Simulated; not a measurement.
Records of electronic-structure calculations.

```
! title: LiTlF4: relaxing a made-up structure
! method: DFT, PBE, plane-wave PAW, files of the set soft_1, scalar-relativistic, no spin, cell and ions relaxed at zero pressure; PAW set soft_1 (and 1 further level or step)
! program: unnamed code
! settings of one run: cutoff 420 eV, 6×7×6 k-mesh, Fermi-Dirac occupations, smearing width 0.05 eV, PAW set soft 1
! cost: 2 runs, 31 s in all on 4 threads of Arm Neoverse V2, shared host (the runs of this entry)
! notes: Spin-orbit coupling is left out, which can matter for elements this heavy.
! space group, relaxed: Cmmm
! conventional cell: a = 6.806, b = 6.850, c = 3.537 Å; α = 90.0°, β = 90.0°, γ = 90.0°
! volume per atom: 13.74 Å³ (guess 13.98)
CELL_PARAMETERS angstrom
4.82524 0.00000 0.13789
0.00000 3.53719 0.00000
-0.10676 0.00000 4.82769
ATOMIC_POSITIONS crystal
Tl 0.00000 0.00000 0.00000
F 0.30768 0.00000 0.30752
F 0.20926 0.50000 0.79060
F 0.79074 0.50000 0.20940
F 0.69232 0.00000 0.69248
Li 0.50000 0.50000 0.50000
```

[Logs are printed without paths, hosts, clocks, repeated set-up lines and the standing remarks that a program may print on its own settings, such as how far it seeks lower states.]

[Hosts, paths, dates, database ids (printed as entryN), source tags and the programs' standing remarks are cut or masked in the printed files.]
